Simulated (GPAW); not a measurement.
## 1T-PbSTe monolayer: dipole along the normal against field, fitted and tested on a withheld row

System: 1T-PbSTe monolayer, 1 Te, 1 Pb and 1 S in the cell. Cell as run: a = 3.810, b = 3.810, c = 20.050 Å, angles 90.0, 90.0, 120.0°, 3 atoms. From the study “1T-PbSTe monolayer in an electric field”.

Method: GPAW, PAW setups; layer in a repeated cell with vacuum, relaxation of atoms and in-plane cell; induced dipole against applied field (GPAW 26.7.0). Settings shared by all rows: cutoff 400 eV. The relaxation of atoms and cell ran in a fully periodic cell without the dipole layer, so the atoms of this polar layer felt a small spurious field. The layer's cell and atoms come from the relaxation; spin-orbit coupling and temperature are left out.

Results; the value marked ? is withheld:

```
field (V/Å)  dipole along the normal (e·Å)
       -0.2                        -0.1380
       -0.1                        -0.0940
      -0.05                        -0.0720
          0                              ?
       0.05                        -0.0279
        0.1                        -0.0059
        0.2                         0.0382
        0.3                         0.0824
```

Q: What dipole along the normal should the row at field = 0 V/Å hold? Fit a suitable law to the other rows.

**Law.** In a weak field the induced dipole is proportional to the field, so the points should lie on a straight line whose intercept is the permanent dipole. In symbols, p = c0 + c1 F, with dipole along the normal in e·Å.

**Fit.** Least squares on 7 rows: the means are 0.0428571 for F and -0.0310286 for the value; the sums about the means are Sxx = 0.182143 and Sxy = 0.0802836. So c1 = Sxy/Sxx = 0.440773 and c0 = -0.0310286 − c1 × 0.0428571 = -0.049919.

```
field (V/Å)  computed       fit  computed − fit
       -0.2   -0.1380  -0.13807         0.00007
       -0.1   -0.0940  -0.09400         0.00000
      -0.05   -0.0720  -0.07196        -0.00004
       0.05   -0.0279  -0.02788        -0.00002
        0.1   -0.0059  -0.00584        -0.00006
        0.2    0.0382   0.03824        -0.00004
        0.3    0.0824   0.08231         0.00009
```

The slope, 0.441 e Å²/V, is the response of the cell; times 14.40 eV Å it is a polarisability volume α of 6.35 Å³. Over the cell's area of 12.57 Å², 4πα/A = 6.35 Å, which in a slab model is d (1 − 1/ε).

**Prediction.** At field = 0 V/Å the law predicts -0.04992 e·Å. The computed value is -0.0503 e·Å, 0.00038 below the prediction (0.8 % of it). The row lies between fitted rows, so this is an interpolation. The miss is 7.2 times the rms residual of the fit, 0.00005.

Measured cost of this study's runs, whether or not they are used above (GPAW, whole script, PBE, TePbS, 3 atoms, k-mesh 9×9, cutoff 400 eV): 8 runs, 22 to 63 s each, on 1 thread of Intel Xeon Platinum 8488C (Sapphire Rapids), shared host.

[Logs are printed without paths, hosts, clocks, repeated set-up lines and the standing remarks that a program may print on its own settings, such as how far it seeks lower states.]

[Hosts, paths, dates, database ids (printed as entryN), source tags and the programs' standing remarks are cut or masked in the printed files.]
